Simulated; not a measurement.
Records of electronic-structure calculations.

**Zr2CF2 MXene monolayer in a perpendicular field**

The cell holds 5 atoms: 2 F, 2 Zr and 1 C. Its edges and angles: a = 3.282 Å, b = 3.282 Å, c = 23.136 Å, α = 90.0°, β = 90.0°, γ = 120.0°. Vacuum lies along c.

```yaml
method: plane-wave DFT, PBE-D3(BJ), built-in PAW (and 1 further level or step)
program: unnamed code
settings_of_one_run: cutoff 420 eV, 18×18×1 k-mesh, smearing width 0.02585 eV, 1 layers, stack Zr2CF2 MXene monolayer
cost: 4 runs, 1.9 min in all on 2 threads of Intel Xeon Platinum 8375C at 2.90GHz (Ice Lake), shared host (the runs of this entry)
notes: The program’s warnings: xc potential rough in thin density. The main runs have no spin polarisation; a magnetic state could lie lower and would change these results. Spin-orbit coupling is left out. The MXene’s terminations sit over the metal atoms of its far layer; the site over carbon or nitrogen, which some compounds prefer, was not run.
gap_without_field: none
work_function_upper_face: 3.91 eV
equivalent_conductor_thickness_atoms_held: 5.33 Å
```

The induced dipole equals that of a perfect conductor 5.33 Å thick, while the outer atoms lie 5.14 Å apart. There is no gap over 0.03 eV, with or without the field.

[Logs are printed without paths, hosts, clocks, repeated set-up lines and the standing remarks that a program may print on its own settings, such as how far it seeks lower states.]

[Hosts, paths, dates, database ids (printed as entryN), source tags and the programs' standing remarks are cut or masked in the printed files.]

[Maps of the electrostatic potential energy from the program leave out the sawtooth potential of an applied field or a dipole correction, so their vacuum need not be flat; planar profiles and work functions include it.]
